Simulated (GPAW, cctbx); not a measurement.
# NiTe: what bonding does to one electron reflection, worked out

NiTe, P6_3/mmc (no. 194), a = 4.0295 Å, b = 4.0295 Å, c = 5.2772 Å, α = 90.00°, β = 90.00°, γ = 120.00°.

| atom | mult. | x | y | z |
| --- | --- | --- | --- | --- |
| Te1 | 2 | 1/3 | 2/3 | 1/4 |
| Ni1 | 2 | 0 | 0 | 0 |

The structure was built from the NiAs structure type, with a starting volume within about 10 % of a database entry's, and then relaxed; it need not be the stable form.

A DFT run (GPAW, PBE, 450 eV, 7×7×5 k-points (along the axes of the calculation cell), Fermi–Dirac width 0.1 eV, spin-polarised) gives the static X-ray structure factor of 002 as 39.264 e for the conventional cell; superposed free atoms give 39.694 e. **Problem.** Find the Fourier component V of the crystal potential and the two-beam extinction distance at 300 kV in both cases.

**1. Geometry**

The cell volume is Ω = 74.21 Å³ and d(002) = 2.6386 Å, so g = 1/d = 0.3790 Å⁻¹.

**2. The nuclei**

Electrons feel nuclei as well as electrons, so the nuclear charges are summed with the same phases.

Phase sums Σ exp(2πi h·x), turned so that the total is real and positive: Te +2.000, Ni -2.000. Then F_Z = 52 × (+2.000) + 28 × (-2.000) = 48.00 e. The electron term has the same sign for this reflection.

**3. Mott–Bethe**

Poisson's equation, term by term, gives V = (e/4πε₀)(F_Z − F)/(πΩg²), with e/4πε₀ = 14.3996 V Å.

The prefactor is 14.3996 × 2.6386²/(π × 74.21) = 0.43004 V per electron. Free atoms: (48.00 − 39.694) × 0.43004 = 3.572 V. Crystal: (48.00 − 39.264) × 0.43004 = 3.757 V. F changes by -1.08 % and V by +5.2 %: the same 0.43 e is measured against F_Z − F = 8.3 e in place of F = 39.7 e.

**4. Extinction distance**

In the two-beam case ξ = 1/(λU) with U = 2γm₀eV/h², that is ξ = 150.41 V Å²/(γλV).

At 300 kV, λ = 0.01969 Å and γ = 1.5871. Free atoms: ξ = 1348 Å. Crystal: ξ = 1281 Å. The thickness fringes go as sin²(πt/ξ), so the two patterns slip by a quarter of a period when t|1/ξ₁ − 1/ξ₀| = 1/4, at t ≈ 651 nm. Thermal motion, absorption and many-beam coupling, left out here, change a real pattern.

**5. Answer**

V(002) is 3.76 V against 3.57 V, and ξ is 1281 against 1348 Å. Limits: static atoms, two beams.

Wall times of the underlying runs (NiTe), on shared hosts:

| program | run | level | atoms | k-mesh | cutoff | hardware | wall time |
| --- | --- | --- | --- | --- | --- | --- | --- |
| GPAW | relaxation | PBE, spin-polarised | 4 | 6×6×3 | 570 eV | 4 MPI ranks of Arm Neoverse N1 | 3.5 min |
| GPAW | SCF and density | PBE, spin-polarised | 4 | 7×7×5 | 450 eV | 4 MPI ranks of Arm Neoverse N1 | 41 s |
| cctbx | structure factors | – | – | – | – | 1 thread of Arm Neoverse N1 | 0.46 s |

Each time is that of one step. Some steps read the files of earlier runs, which need not all be listed here.
